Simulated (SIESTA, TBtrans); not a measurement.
# Transport through 13 atomic layers of InAs(001), As-terminated, between W(100) leads (relaxed at zero bias, lead layers held), part 2 of 3

Which level of theory is enough for the transmission of 13 atomic layers of InAs(001), As-terminated, between W(100) leads (relaxed at zero bias, lead layers held)? The current runs along the third cell vector; the first and last atoms are layers of the leads.

SIESTA 5.4.2 and TBtrans 5.4.2; PBE, numerical atomic orbitals (DZP), PseudoDojo norm-conserving files converted to PSML; other levels are named step by step (the session's first sound run).

So far. Step 2 (Relaxing the channel): The path lists 9 of the run's 10 geometries; the energy of the last one is missing from the table. From the first geometry to the last the energy changes by -1.37 eV. Step 3 (Bulk run of the lead): SIESTA lists orbital radii in bohr. The longest on the lead's atoms, 6.68 bohr, is 3.54 Å, so two such orbitals overlap up to 7.07 Å; the nearest atoms of layers two apart are 8.26 Å apart.

## 4. Self-consistent junction, 0 V, case PBE, DZP, periodic

This step: PBE, numerical atomic orbitals (DZP), PseudoDojo norm-conserving files converted to PSML; periodic run of the junction (SIESTA 5.4.2).

System of this step: 13 atomic layers of InAs(001), As-terminated, between W(100) leads as built, then relaxed. The cell holds 39 atoms: 26 W, 7 As and 6 In. Cell: a = 4.497 Å, b = 4.497 Å, c = 40.822 Å, α = 90.0°, β = 90.0°, γ = 90.0°. Regions: left electrode layer, 8 atoms (8 W); scattering region, 23 atoms (10 W, 7 As and 6 In); right electrode layer, 8 atoms (8 W). The structure's axis is c.

The junction runs as a periodic cell, and its Hamiltonian is saved for the transmission.

Input file DEV.fdf:

```
SystemLabel DEV
NumberOfAtoms 39
NumberOfSpecies 3
%block ChemicalSpeciesLabel
  1 74 W
  2 33 As
  3 49 In
%endblock ChemicalSpeciesLabel
LatticeConstant 1.0 Ang
%block LatticeVectors
  4.497199 0.000000 0.000000
  0.000000 4.497199 0.000000
  0.000000 0.000000 40.821923
%endblock LatticeVectors
AtomicCoordinatesFormat Ang
%block AtomicCoordinatesAndAtomicSpecies
  0.000000 0.000000 0.795000 1
  2.248600 2.248600 0.795000 1
  2.248600 0.000000 2.385000 1
  0.000000 2.248600 2.385000 1
  0.000000 0.000000 3.975000 1
  2.248600 2.248600 3.975000 1
  2.248600 0.000000 5.565000 1
  0.000000 2.248600 5.565000 1
  0.000000 0.000000 7.135157 1
  2.248600 2.248600 7.211885 1
  2.248600 0.000000 8.717533 1
  0.000000 2.248600 8.670411 1
  0.000000 0.000000 10.094209 2
  2.248600 0.000000 12.022625 3
  2.248600 2.248600 13.574652 2
  0.000000 2.248600 15.120085 3
  0.000000 0.000000 16.613853 2
  2.248600 0.000000 18.118808 3
  2.248599 2.248600 19.615744 2
  -0.000001 2.248599 21.113188 3
  0.000000 -0.000000 22.618221 2
  2.248600 0.000000 24.111724 3
  2.248600 2.248600 25.656385 2
  -0.000000 2.248600 27.206660 3
  0.000002 0.000000 29.130426 2
  2.248602 -0.000000 30.561372 1
  0.000001 2.248600 30.512865 1
  -0.000004 -0.000004 32.099280 1
  2.248601 2.248600 32.020764 1
  2.248600 0.000000 33.676568 1
  0.000001 2.248600 33.682273 1
  0.000000 0.000000 35.256923 1
  2.248600 2.248600 35.256923 1
  2.248600 0.000000 36.846923 1
  0.000000 2.248600 36.846923 1
  0.000000 0.000000 38.436923 1
  2.248600 2.248600 38.436923 1
  2.248600 0.000000 40.026923 1
  0.000000 2.248600 40.026923 1
%endblock AtomicCoordinatesAndAtomicSpecies
XC.Functional GGA
XC.Authors PBE
PAO.BasisSize DZP
PAO.EnergyShift 0.01 Ry
PAO.SplitNorm 0.15
Mesh.Cutoff 300 Ry
ElectronicTemperature 300 K
Spin non-polarized
MaxSCFIterations 200
SCF.MustConverge true
SCF.DM.Tolerance 0.0001
SCF.H.Tolerance 0.001 eV
SCF.Mixer.Method Pulay
SCF.Mixer.Weight 0.05
SCF.Mixer.History 10
WriteMullikenPop 1
%block kgrid.MonkhorstPack
  6 0 0 0.0
  0 6 0 0.0
  0 0 2 0.0
%endblock kgrid.MonkhorstPack
%block TS.Elecs
  Left
  Right
%endblock TS.Elecs
%block TS.Elec.Left
  HS ELEC.TSHS
  DM-init bulk
  chemical-potential Left
  semi-inf-direction -A3
  electrode-position 1
  bulk true
  Eta 0.0001 eV
  Out-of-core true
  tbt.Out-of-core false
%endblock TS.Elec.Left
%block TS.Elec.Right
  HS ELEC.TSHS
  DM-init bulk
  chemical-potential Right
  semi-inf-direction +A3
  electrode-position end -1
  bulk true
  Eta 0.0001 eV
  Out-of-core true
  tbt.Out-of-core false
%endblock TS.Elec.Right
%block TS.ChemPots
  Left
  Right
%endblock TS.ChemPots
%block TS.ChemPot.Left
  mu V/2
  contour.eq
    begin
      C-Left
      T-Left
    end
%endblock TS.ChemPot.Left
%block TS.Contour.C-Left
  part circle
  from -100.0 eV + V/2 to -10 kT + V/2
  points 40
  method g-legendre
%endblock TS.Contour.C-Left
%block TS.Contour.T-Left
  part tail
  from prev to inf
  points 10
  method g-fermi
%endblock TS.Contour.T-Left
%block TS.ChemPot.Right
  mu -V/2
  contour.eq
    begin
      C-Right
      T-Right
    end
%endblock TS.ChemPot.Right
%block TS.Contour.C-Right
  part circle
  from -100.0 eV - V/2 to -10 kT - V/2
  points 40
  method g-legendre
%endblock TS.Contour.C-Right
%block TS.Contour.T-Right
  part tail
  from prev to inf
  points 10
  method g-fermi
%endblock TS.Contour.T-Right
TS.Elecs.Neglect.Principal true
TS.Contours.Eq.Pole 2.5 eV
%block TS.Contours.nEq
  neq
%endblock TS.Contours.nEq
%block TS.Contour.nEq.neq
  part line
  from -|V|/2 - 5 kT to |V|/2 + 5 kT
  delta 0.02 eV
  method mid-rule
%endblock TS.Contour.nEq.neq
Diag.ParallelOverK true
SaveElectrostaticPotential true
DM.UseSaveDM true
SolutionMethod diagon
TS.HS.Save true
```

Command:

```bash
OMP_NUM_THREADS=1 mpirun -n 4 siesta DEV.fdf > periodic.scf0.out
```

Output:

```text
[set-up: chosen lines alone; mixer, timer, moment and ruler lines and repeats of a warning are left out throughout]
                           *  WELCOME TO SIESTA  *
reinit: Reading from file DEV.fdf
reinit: System Label: DEV
Semicore shell(s) with  8 electrons included in the valence for W
Semicore shell(s) with 10 electrons included in the valence for As
Semicore shell(s) with 10 electrons included in the valence for In
# WARNING: This information might be incomplete!
siesta: System type = bulk
initatomlists: Number of atoms, orbitals, and projectors:     39   728  1066
redata: Spin configuration                          = none
redata: Mesh Cutoff                                 =   300.0000 Ry
redata: Max. number of SCF Iter                     =      200
Total number of electrons:   547.000000
siesta: k-grid: Number of k-points = 46
Attempting to read DM from file... Failed...
InitMesh: MESH = 48 x 48 x 432 = 995328
InitMesh: Mesh cutoff (required, used) =   300.000   309.516 Ry
[...]
iscf     Eharris(eV)        E_KS(eV)     FreeEng(eV)     dDmax    Ef(eV) dHmax(eV)
   scf:    1   -84255.773000   -84551.168864   -84551.195304  1.383883 -2.342422 67.172654
   scf:    2   -70398.436989   -80332.780351   -80332.854901  0.740563 -3.310647435.644381
   scf:    3   -83856.901247   -84630.493823   -84630.521490  0.805424 -2.611026 45.715370
   scf:    4   -84656.840643   -84650.751806   -84650.779235  0.090146 -2.638134 29.750014
   scf:    5   -84661.071681   -84658.522574   -84658.548324  0.043846 -2.654333 23.589924
   scf:    6   -84675.665722   -84668.669272   -84668.703344  0.047511 -2.781474 11.493830
   scf:    7   -84677.326079   -84674.572519   -84674.609846  0.089950 -2.963201  5.393757
   scf:    8   -84682.282812   -84679.103222   -84679.137459  0.158753 -3.196703  6.153208
   scf:    9   -84678.592080   -84679.032545   -84679.065107  0.043497 -3.280938  8.100411
   scf:   10   -84680.881321   -84680.157608   -84680.191309  0.023296 -3.300667  4.405267
   scf:   11   -84675.568372   -84679.454380   -84679.487633  0.053650 -3.285129  7.051383
   scf:   12   -84681.074292   -84680.463933   -84680.498719  0.018379 -3.294716  3.151755
   scf:   13   -84680.804090   -84680.690620   -84680.725549  0.010266 -3.313868  1.068938
   scf:   14   -84680.291836   -84680.611575   -84680.646364  0.016100 -3.332840  2.153225
   scf:   15   -84680.744660   -84680.724702   -84680.759787  0.007849 -3.328593  0.288784
   scf:   16   -84680.727553   -84680.726494   -84680.761682  0.001132 -3.329634  0.145054
   scf:   17   -84680.727579   -84680.727156   -84680.762378  0.000968 -3.330229  0.076202
   scf:   18   -84680.727485   -84680.727361   -84680.762634  0.000701 -3.330160  0.035306
   scf:   19   -84680.727535   -84680.727455   -84680.762751  0.000422 -3.329817  0.032299
   scf:   20   -84680.727535   -84680.727504   -84680.762826  0.000471 -3.329326  0.027135
   scf:   21   -84680.727548   -84680.727527   -84680.762864  0.000263 -3.329293  0.020067
   scf:   22   -84680.727637   -84680.727588   -84680.762943  0.000651 -3.329549  0.011133
   scf:   23   -84680.727615   -84680.727605   -84680.762967  0.000382 -3.329707  0.006150
   scf:   24   -84680.727612   -84680.727609   -84680.762970  0.000056 -3.329675  0.004817
   scf:   25   -84680.727616   -84680.727613   -84680.762972  0.000043 -3.329659  0.004669
   scf:   26   -84680.727621   -84680.727617   -84680.762974  0.000093 -3.329663  0.003122
   scf:   27   -84680.727619   -84680.727618   -84680.762974  0.000053 -3.329675  0.002202
   scf:   28   -84680.727619   -84680.727619   -84680.762974  0.000032 -3.329671  0.001645
   scf:   29   -84680.727621   -84680.727620   -84680.762975  0.000060 -3.329634  0.000907
SCF Convergence by DM+H criterion
max |DM_out - DM_in|         :     0.0000596968
max |H_out - H_in|      (eV) :     0.0009070718
SCF cycle converged after 29 iterations
[...]
siesta: E_KS(eV) =           -84680.7276
[...]
Max    0.399529    constrained
[...]
siesta: Final energy (eV):
siesta:  Band Struct. =  -15804.915331
siesta:       Kinetic =   35696.602421
siesta:       Hartree =  131476.239028
siesta:         Edftu =       0.000000
siesta:       Eso     =       0.000000
siesta:    Ext. field =       0.000000
siesta:         Exch. =  -18287.335536
siesta:         Corr. =   -1217.991267
siesta:     Bulk bias =       0.000000
siesta:   Exch.-corr. =  -19505.326804
siesta:  Ion-electron = -301456.960943
siesta:       Ion-ion =   69108.718678
siesta:       Ekinion =       0.000000
siesta: D3 dispersion =       0.000000
siesta:         Total =  -84680.727620
siesta:         Fermi =      -3.329634
[...]
WARNING: BASIS_ENTHALPY and BASIS_HARRIS_ENTHALPY files are deprecated. They will be removed in future releases.
[...]
Job completed
Job completed
```

Elapsed: 10 min, on 4 MPI ranks of Arm Neoverse V1, shared host; peak memory 1.8 GiB.

Numbers from this step:

- free energy: -84680.7630 eV
- Fermi energy: -3.330 eV
- orbitals: 728
- lead step: 0.05778 eV

This run is periodic; the leads' self-energies come in only at the next step. Counted from each run's Fermi level, the end layer's on-site energies lie 0.058 eV from those of the bulk electrode, a step that scatters a little. The largest force on an atom between the electrode layers is 0.36 eV/Å.

## 5. T(E) at 0 V, case PBE, DZP, periodic

This step: PBE, numerical atomic orbitals (DZP), PseudoDojo norm-conserving files converted to PSML; Hamiltonian of the periodic cell between leads' self-energies (TBtrans 5.4.2).

With the Hamiltonian fixed, the transmission follows on an energy grid along the real axis; no further self-consistency is needed.

Input file TBT.fdf:

```
TS.Voltage 0 eV
TBT.HS DEV.TSHS
%block TBT.k
  12 0 0 0.0
  0 12 0 0.0
  0 0 1 0.0
%endblock TBT.k
%block TBT.Contour.line
  from -1.02 eV to 1.02 eV
  delta 0.04 eV
  method mid-rule
%endblock TBT.Contour.line
TBT.T.Bulk true
TBT.DOS.Gf true
TBT.T.Eig 0
TBT.Elecs.Eta 0.0001 eV
%include DEV.fdf
```

Command:

```bash
OMP_NUM_THREADS=1 mpirun -n 4 tbtrans TBT.fdf > periodic.tbt0.out
```

Output:

```text
[set-up: chosen lines alone; mixer, timer, moment and ruler lines and repeats of a warning are left out throughout]
                           *  WELCOME TO TBtrans  *
reinit: Reading from file TBT.fdf
reinit: System Label: DEV
tbt: Number of transport k-points = 74
tbt: Electronic temperature (reference)             =  300.0000 K
tbt: No applied bias
tbt:           >> Electrodes <<
tbt: >> Left
tbt:   Chemical shift                               =    0.000000 eV
tbt:   Electronic temperature                       =  300.000000 K
tbt:   Electrode self-energy imaginary Eta          =  0.1000E-03 eV
tbt: >> Right
tbt:   Chemical shift                               =    0.000000 eV
tbt:   Electronic temperature                       =  300.000000 K
tbt:   Electrode self-energy imaginary Eta          =  0.1000E-03 eV
ts:              >> TBtrans contour <<
 Left principal cell is perfect!
 Right principal cell is perfect!
Region (23): [A]-device
  [ 9 -- 31 ]
  [ 1 -- 8 ]
  [ 9 -- 14 ]
  [ 32 -- 39 ]
  [ 24 -- 31 ]
Region (5): [TRI] device region
tbt: [memory] sum of electrode and sparse: 22.047 MB
tbt: Estimated file size of DEV.TBT.nc: 10.534 MB
[...]
Currents (ensure entire Fermi function window):
Left -> Right, V [V] / I [A]:  0.00000     V /  0.00000     A
Left -> Right, V [V] / P [W]:  0.00000     V /  0.00000     W
```

Wall time 6.6 min (4 MPI ranks); peak memory 0.27 GiB.

Numbers from this step:

```yaml
transmission_at_the_fermi_level: 0.05892
open_channels_of_the_lead: 2.568
conductance: 0.06443 G₀
conductance_per_area: 2.47e13 S/m²
```

One spin. The transmission by energy, zero at the Fermi level:

```tsv
energy (eV)	transmission
-1.000	0.0111
-0.960	0.00996
-0.920	0.0545
-0.880	0.00533
-0.840	0.0141
-0.800	0.00681
-0.720	0.00148
-0.680	0.00107
-0.640	0.00160
-0.560	0.00934
-0.520	0.0148
-0.440	0.0424
-0.400	0.00533
-0.360	0.0320
-0.280	0.0392
-0.240	0.0410
-0.200	0.0358
-0.120	0.0643
-0.080	0.0852
-0.040	0.0810
0.000	0.0589
0.040	0.0712
0.080	0.0244
0.120	0.0182
0.200	0.0157
0.240	0.0170
0.280	0.0170
0.360	0.0154
0.400	0.0212
0.440	0.0362
0.520	0.0435
0.560	0.0369
0.640	0.0593
0.680	0.0901
0.720	0.0740
0.800	0.151
0.840	0.173
0.880	0.158
0.960	0.205
1.000	0.256
```

At the mean Fermi level; k in fractions of b1, b2. Transmission by k, the first 40 of 74 rows:

```tsv
k1	k2	weight	t
-0.4167	0	0.01389	0.008326
-0.3333	0	0.01389	0.1729
-0.25	0	0.01389	0.05881
-0.1667	0	0.01389	0.031
-0.08333	0	0.01389	0.1789
0	0	0.006944	1.96e-5
0.5	0	0.006944	5.74e-8
-0.4167	0.08333	0.01389	4.90e-4
-0.3333	0.08333	0.01389	0.02751
-0.25	0.08333	0.01389	0.03607
-0.1667	0.08333	0.01389	0.5878
-0.08333	0.08333	0.01389	0.198
0	0.08333	0.01389	0.2061
0.08333	0.08333	0.01389	0.198
0.1667	0.08333	0.01389	0.5878
0.25	0.08333	0.01389	0.03607
0.3333	0.08333	0.01389	0.02751
0.4167	0.08333	0.01389	4.90e-4
0.5	0.08333	0.01389	4.66e-9
-0.4167	0.1667	0.01389	6.38e-6
-0.3333	0.1667	0.01389	1.28e-5
-0.25	0.1667	0.01389	8.81e-6
-0.1667	0.1667	0.01389	0.03926
-0.08333	0.1667	0.01389	0.6586
0	0.1667	0.01389	0.02952
0.08333	0.1667	0.01389	0.6586
0.1667	0.1667	0.01389	0.03926
0.25	0.1667	0.01389	8.81e-6
0.3333	0.1667	0.01389	1.28e-5
0.4167	0.1667	0.01389	6.38e-6
0.5	0.1667	0.01389	4.74e-12
-0.4167	0.25	0.01389	1.16e-5
-0.3333	0.25	0.01389	2.77e-6
-0.25	0.25	0.01389	5.18e-7
-0.1667	0.25	0.01389	1.28e-5
-0.08333	0.25	0.01389	0.06458
0	0.25	0.01389	0.08489
0.08333	0.25	0.01389	0.06458
0.1667	0.25	0.01389	1.28e-5
0.25	0.25	0.01389	5.18e-7
```

Mulliken DOS an atom, one spin over height of the atomic layer and energy from the Fermi level.

Ten even steps from '_' (0.0 states/eV) to '@' (7.4 states/eV), each cell a mean:
```
__________________________________++
__________________________________++
__________________________________++
__________________________________++
__________________________________==
__________________________________++
__________________________________**
__________________________________**
________________________________..@@
__________________________________==
__________________________________..
__________________________________..
__________________________________..
__________________________..__::__::
__..______________________________::
__::__________________________..__::
______________________________::__::
__..__________________________..__::
__________________________________::
__________________________________--
__________________________________--
__________________________________--
```
Columns: height of the atomic layer (Å) from 7.17 to 33.7 (not evenly spaced); rows upwards: energy from the Fermi level (eV) from -1 to 1.

One spin. Table of open channels of the lead by energy, zero at the Fermi level:

energy (eV), open channels of the lead and a bar from the least value:
```
   -1.000       2.68 ######
   -0.960       2.68 ######
   -0.880       2.65 ######
   -0.840       2.65 ######
   -0.800       2.54 ####
   -0.720       2.49 ####
   -0.680       2.46 ###
   -0.640       2.43 ###
   -0.560       2.46 ###
   -0.520       2.49 ####
   -0.440       2.35 ##
   -0.400       2.29 #
   -0.360       2.24 #
   -0.280       2.18 
   -0.240       2.29 #
   -0.200       2.32 ##
   -0.120       2.32 ##
   -0.080       2.37 ##
   -0.040       2.33 ##
    0.000       2.57 #####
    0.040       2.60 #####
    0.080       2.60 #####
    0.120       2.68 ######
    0.200       2.87 ########
    0.240       2.93 #########
    0.280       3.21 ############
    0.360       3.23 #############
    0.400       3.37 ##############
    0.440       3.60 #################
    0.520       3.62 #################
    0.560       3.61 #################
    0.640       3.82 ####################
    0.680       4.21 ########################
    0.720       4.22 ########################
    0.800       4.44 ###########################
    0.840       4.44 ###########################
    0.880       4.61 #############################
    0.960       4.69 ##############################
    1.000       4.69 ##############################
```

One spin; device region. The density of states, device by energy, zero at the Fermi level; read off at these points:

```tsv
energy (eV)	density of states, device (states/eV)
-1.000	8.17
-0.920	10.6
-0.800	9.89
-0.720	8.34
-0.600	11.4
-0.520	13.2
-0.440	16.5
-0.320	7.23
-0.240	20.5
-0.160	5.92
-0.040	6.22
0.000	6.04
0.040	7.39
0.160	10.8
0.200	29.3
0.240	13.9
0.320	14.1
0.440	13.5
0.520	12.0
0.600	11.8
0.720	12.4
0.800	13.9
0.920	13.2
1.000	14.6
```

The conductance is 0.0644 G0. The layers next to the electrodes carry up to 6.3 times the density of states of their neighbours, as a mean over the energy window, which a clean join to the bulk electrodes would not give, so these densities of states aren't the junction's own. In two junctions of this kind that were run again with their own Hamiltonian in the electrode layers, the excess vanished and the conductance moved by 4 and 5 % (one of them with a smaller broadening too); single k-points can move more. By hand: With G0 = 2e²/h = 77.48 µS, G = 0.0644 × 77.48 µS = 4.99 µS, a resistance of 200 kΩ a cell. Per area that is a resistance of 0.0405 Ω µm².

(Continued in part 3 of 3.)

[Logs are printed without paths, hosts, clocks, repeated set-up lines and the standing remarks that a program may print on its own settings, such as how far it seeks lower states.]

[Hosts, paths, dates, database ids (printed as entryN), source tags and the programs' standing remarks are cut or masked in the printed files.]

[The hand estimate by Mott's formula is printed only where it lies within 25 % of the full integral.]
